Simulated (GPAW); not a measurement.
# free-standing triangular Fe monolayer, spacing 2.52 A: a ladder in the smearing, part 2 of 2

Aim: see how far moments and order energies of free-standing triangular Fe monolayer, spacing 2.52 A move with the smearing, and what each rung costs.

GPAW 26.7.0; PBE; plane waves with GPAW's PAW setups, scalar-relativistic.

So far, largest spin moment in the augmentation sphere (μB): step 2 (rung 1 (width 0.4 eV), start ferro +) 2.57; step 5 (rung 2 (width 0.2 eV), start antiferro q=(0,1/2,0) +-) 2.57; step 6 (rung 3 (width 0.1 eV), start ferro +) 2.75; step 7 (rung 3 (width 0.1 eV), start antiferro q=(0,1/2,0) +-) 2.62; step 8 (rung 4 (width 0.05 eV), start ferro +) 2.75.

### 9. Rung 4 (width 0.05 eV), start antiferro q=(0,1/2,0) +-

order2.py

```python
import json
import numpy as np
from ase import Atoms
from ase.parallel import paropen, parprint
from gpaw import GPAW

atoms = Atoms(['Fe', 'Fe'],
    cell=[[2.52, 0.0, 0.0],
         [-2.52, 4.364768, 0.0],
         [0.0, 0.0, 14.0]],
    scaled_positions=[[0.0, 0.0, 0.5],
         [0.0, 0.5, 0.5]],
    pbc=True,
    magmoms=[2.8, -2.8])
atoms.calc = GPAW(mode={'name': 'pw', 'ecut': 550},
    xc='PBE',
    kpts={'size': (12, 6, 1), 'gamma': True},
    occupations={'name': 'fermi-dirac', 'width': 0.05},
    convergence={'density': 1e-05, 'energy': 1e-05},
    maxiter=200,
    symmetry={'tolerance': 1e-4},
    txt='order2.txt')
e = atoms.get_potential_energy(force_consistent=True)
res = {'free_energy': e, 'energy_sigma0': atoms.get_potential_energy(), 'fermi_energy': atoms.calc.get_fermi_level()}
res['moments'] = atoms.get_magnetic_moments().tolist()
res['total'] = atoms.get_magnetic_moment()
parprint('site moments (muB):', np.round(res['moments'], 3))
parprint(f"total moment: {res['total']:.3f} muB")
parprint(f'free energy: {e:.6f} eV')
atoms.calc.write('order2.gpw')
with paropen('results.json', 'w') as f:
    json.dump(res, f)
```

On the command line:

```sh
$ OMP_NUM_THREADS=1 python3 order2.py > order2.log
```

Numbers of over 12 decimals in the logs are rounded to 6 here.

Output:

```text
site moments (muB): [ 2.646 -2.646]
total moment: 0.000 muB
free energy: -14.592697 eV

--- order2.txt ---
Input parameters:
  mode=PW(ecut=550),
  convergence={'density': 1e-05, 'energy': 1e-05},
  kpts=MonkhorstPack(size=(12, 6, 1), gamma=True),
  maxiter=200,
  occupations=Occupations(name='fermi-dirac', width=0.05),
  symmetry=Symmetry(tolerance=0.0001),
  xc=XC(name='PBE')

Diagonalizing LCAO Hamiltonian
[...]
|          3 |        -5.152 |     1.000 |        -5.152 |     1.000 |
|          4 |        -4.036 |     1.000 |        -4.036 |     1.000 |
[...]
|         10 |        -1.221 |     0.000 |        -1.221 |     0.000 |
|         11 |        -0.784 |     0.000 |        -0.784 |     0.000 |
|         12 |        -0.304 |     0.000 |        -0.304 |     0.000 |
|         13 |         1.860 |     0.000 |         1.860 |     0.000 |

No gap
No difference between direct/indirect transitions


[key lines of the parts left out:]
Free energy:     -14.592697
Converged in 16 steps
dipole moment: (-6.159817, -10.669160, -0.000138)  # |e|*Ang
Fermi level: -2.226
```

It took 67 s on 1 MPI rank of Intel Xeon Platinum 8488C (Sapphire Rapids), shared host; peak memory 0.31 GiB.

Numbers from this step:

- magnetization: 0 μB
- final state: antiferromagnetic
- largest moment: 2.646 μB

This start lies +159.1 meV a seeded atom from the first, a change of +7.5 meV since rung 3; its largest moment is 2.65 μB.

### 10. Rung 5 (width 0.02 eV), start ferro +

order1.py

```python
import json
import numpy as np
from ase import Atoms
from ase.parallel import paropen, parprint
from gpaw import GPAW

atoms = Atoms(['Fe'],
    cell=[[2.52, 0.0, 0.0],
         [-1.26, 2.182384, 0.0],
         [0.0, 0.0, 14.0]],
    scaled_positions=[[0.0, 0.0, 0.5]],
    pbc=True,
    magmoms=[2.8])
atoms.calc = GPAW(mode={'name': 'pw', 'ecut': 550},
    xc='PBE',
    kpts={'size': (12, 12, 1), 'gamma': True},
    occupations={'name': 'fermi-dirac', 'width': 0.02},
    convergence={'density': 1e-05, 'energy': 1e-05},
    maxiter=200,
    symmetry={'tolerance': 1e-4},
    txt='order1.txt')
e = atoms.get_potential_energy(force_consistent=True)
res = {'free_energy': e, 'energy_sigma0': atoms.get_potential_energy(), 'fermi_energy': atoms.calc.get_fermi_level()}
res['moments'] = atoms.get_magnetic_moments().tolist()
res['total'] = atoms.get_magnetic_moment()
parprint('site moments (muB):', np.round(res['moments'], 3))
parprint(f"total moment: {res['total']:.3f} muB")
parprint(f'free energy: {e:.6f} eV')
atoms.calc.write('order1.gpw')
with paropen('results.json', 'w') as f:
    json.dump(res, f)
```

On the command line:

```sh
$ OMP_NUM_THREADS=1 python3 order1.py > order1.log
```

Output:

```text
site moments (muB): [2.753]
total moment: 2.849 muB
free energy: -7.450999 eV

--- order1.txt ---
Input parameters:
  mode=PW(ecut=550),
  convergence={'density': 1e-05, 'energy': 1e-05},
  kpts=MonkhorstPack(size=(12, 12, 1), gamma=True),
  maxiter=200,
  occupations=Occupations(name='fermi-dirac', width=0.02),
  symmetry=Symmetry(tolerance=0.0001),
  xc=XC(name='PBE')

Diagonalizing LCAO Hamiltonian
[...]
|          3 |        -4.421 |     1.000 |        -1.934 |     0.000 |
|          4 |        -3.407 |     1.000 |        -1.933 |     0.000 |
|          5 |        -3.407 |     1.000 |        -0.552 |     0.000 |
|          6 |        -2.220 |     0.106 |        -0.552 |     0.000 |
|          7 |         1.850 |     0.000 |         1.883 |     0.000 |
|          8 |         2.887 |     0.000 |         2.783 |     0.000 |

No gap
No difference between direct/indirect transitions


[key lines of the parts left out:]
Free energy:      -7.450999
Converged in 14 steps
dipole moment: (-3.064467, -5.307812, -0.000069)  # |e|*Ang
Fermi level: -2.263
```

Elapsed: 14 s, on 1 MPI rank; peak memory 0.18 GiB.

Read from the output:

```yaml
magnetization: 2.849 μB
final_state: ferromagnetic
largest_moment: 2.753 μB
```

The largest moment is that of rung 4, at 1.0 times its CPU time.

### 11. Rung 5 (width 0.02 eV), start antiferro q=(0,1/2,0) +-

order2.py is the script of step 9 with these lines changed:

```diff
@@ -17,3 +17,3 @@
     kpts={'size': (12, 6, 1), 'gamma': True},
-    occupations={'name': 'fermi-dirac', 'width': 0.05},
+    occupations={'name': 'fermi-dirac', 'width': 0.02},
     convergence={'density': 1e-05, 'energy': 1e-05},
```

On the command line:

```sh
$ OMP_NUM_THREADS=1 python3 order2.py > order2.log
```

Output:

```text
site moments (muB): [ 2.654 -2.654]
total moment: 0.000 muB
free energy: -14.578000 eV

--- order2.txt ---
Input parameters:
  mode=PW(ecut=550),
  convergence={'density': 1e-05, 'energy': 1e-05},
  kpts=MonkhorstPack(size=(12, 6, 1), gamma=True),
  maxiter=200,
  occupations=Occupations(name='fermi-dirac', width=0.02),
  symmetry=Symmetry(tolerance=0.0001),
  xc=XC(name='PBE')

Diagonalizing LCAO Hamiltonian
[...]
|          3 |        -5.163 |     1.000 |        -5.163 |     1.000 |
|          4 |        -4.052 |     1.000 |        -4.052 |     1.000 |
[...]
|         10 |        -1.228 |     0.000 |        -1.228 |     0.000 |
|         11 |        -0.813 |     0.000 |        -0.813 |     0.000 |
|         12 |        -0.325 |     0.000 |        -0.325 |     0.000 |
|         13 |         1.862 |     0.000 |         1.862 |     0.000 |

No gap
No difference between direct/indirect transitions


[key lines of the parts left out:]
Free energy:     -14.578000
Converged in 16 steps
dipole moment: (-6.158649, -10.667136, -0.000138)  # |e|*Ang
Fermi level: -2.243
```

Run time: 76 s. Hardware: 1 MPI rank; peak memory 0.32 GiB.

Read from the output:

* magnetization: 0 μB
* final state: antiferromagnetic
* largest moment: 2.654 μB

This start lies +162.0 meV a seeded atom from the first, a change of +2.9 meV since rung 4; its largest moment is 2.65 μB.

### 12. A faulty input

An input with a fault is tried, to see how the program answers.

run.py

```python
import json
import numpy as np
from ase import Atoms
from ase.parallel import paropen, parprint
from gpaw import GPAW

atoms = Atoms(['Fe'],
    cell=[[2.52, 0.0, 0.0],
         [-1.26, 2.182384, 0.0],
         [0.0, 0.0, 14.0]],
    scaled_positions=[[0.0, 0.0, 0.5]],
    pbc=True,
    magmoms=[2.8])
atoms.calc = GPAW(mode={'name': 'pw', 'ecut': 550},
    xc='PBE96',
    kpts={'size': (12, 12, 1), 'gamma': True},
    occupations={'name': 'fermi-dirac', 'width': 0.05},
    convergence={'density': 1e-05, 'energy': 1e-05},
    maxiter=50,
    symmetry={'tolerance': 1e-4},
    txt='run.txt')
e = atoms.get_potential_energy(force_consistent=True)
res = {'free_energy': e, 'energy_sigma0': atoms.get_potential_energy(), 'fermi_energy': atoms.calc.get_fermi_level()}
res['moments'] = atoms.get_magnetic_moments().tolist()
res['total'] = atoms.get_magnetic_moment()
parprint('site moments (muB):', np.round(res['moments'], 3))
parprint(f"total moment: {res['total']:.3f} muB")
parprint(f'free energy: {e:.6f} eV')
atoms.calc.write('run.gpw')
with paropen('results.json', 'w') as f:
    json.dump(res, f)
```

On the command line:

```sh
$ OMP_NUM_THREADS=1 python3 run.py > run.log
```

Output:

```text
NameError: Unknown functional: PBE96.

--- run.txt ---
Input parameters:
  mode=PW(ecut=550),
  convergence={'density': 1e-05, 'energy': 1e-05},
  kpts=MonkhorstPack(size=(12, 12, 1), gamma=True),
  maxiter=50,
  occupations=Occupations(name='fermi-dirac', width=0.05),
  symmetry=Symmetry(tolerance=0.0001),
  xc=XC(name='PBE96')
```

Run time: 1.5 s. Hardware: 1 MPI rank; peak memory 0.1 GiB.

The input was rejected at the start.

The program's message: “NameError: Unknown functional: PBE96.”

The fault put into the input: an unknown functional.

The functional must be one that the program lists.

### 13. Side by side

Ladder, by row:

| rung | smearing (eV) | state from the first start | state from the second start | second less first (meV a seeded atom) | moment, first (μB) | moment, second (μB) | CPU time (s) |
| --- | --- | --- | --- | --- | --- | --- | --- |
| 1 | 0.4 | ferromagnetic | antiferromagnetic | 29.85 | 2.569 | 2.433 | 81.14 |
| 2 | 0.2 | ferromagnetic | antiferromagnetic | 118.1 | 2.729 | 2.574 | 81.68 |
| 3 | 0.1 | ferromagnetic | antiferromagnetic | 151.6 | 2.747 | 2.625 | 87.36 |
| 4 | 0.05 | ferromagnetic | antiferromagnetic | 159.1 | 2.751 | 2.646 | 80.37 |
| 5 | 0.02 | ferromagnetic | antiferromagnetic | 162 | 2.753 | 2.654 | 89.94 |

### 14. Outcome

```json
{"range of the moment in the table, first start": "2.57 to 2.75 μB", "range of CPU time": "80 s to 90 s", "range of the energy difference": "29.8 to 162 meV a seeded atom", "first rung from which all stay within 8.1 meV of the last": "4"}
```

From rung 4 on the result stays within 2.9 meV of the last rung, inside the margin of 8.1 meV set for it, at 89 % of the last rung's cost. The first start ends lower on every rung of the table; whether functional and cell give the true order is another question. The mesh stays the same, and a narrow smearing needs a finer one, so the last rung is no sure reference.

[Logs and program files are shortened in this print: banners, set-up blocks, solver, clock and traceback lines can be left out without a mark of their own.]

[Logs are printed without paths, hosts, clocks, repeated set-up lines and the standing remarks that a program may print on its own settings, such as how far it seeks lower states.]

[Hosts, paths, dates, database ids (printed as entryN), source tags and the programs' standing remarks are cut or masked in the printed files.]

[Where a cell is said to come from a database of computed structures, the database is the Materials Project.]
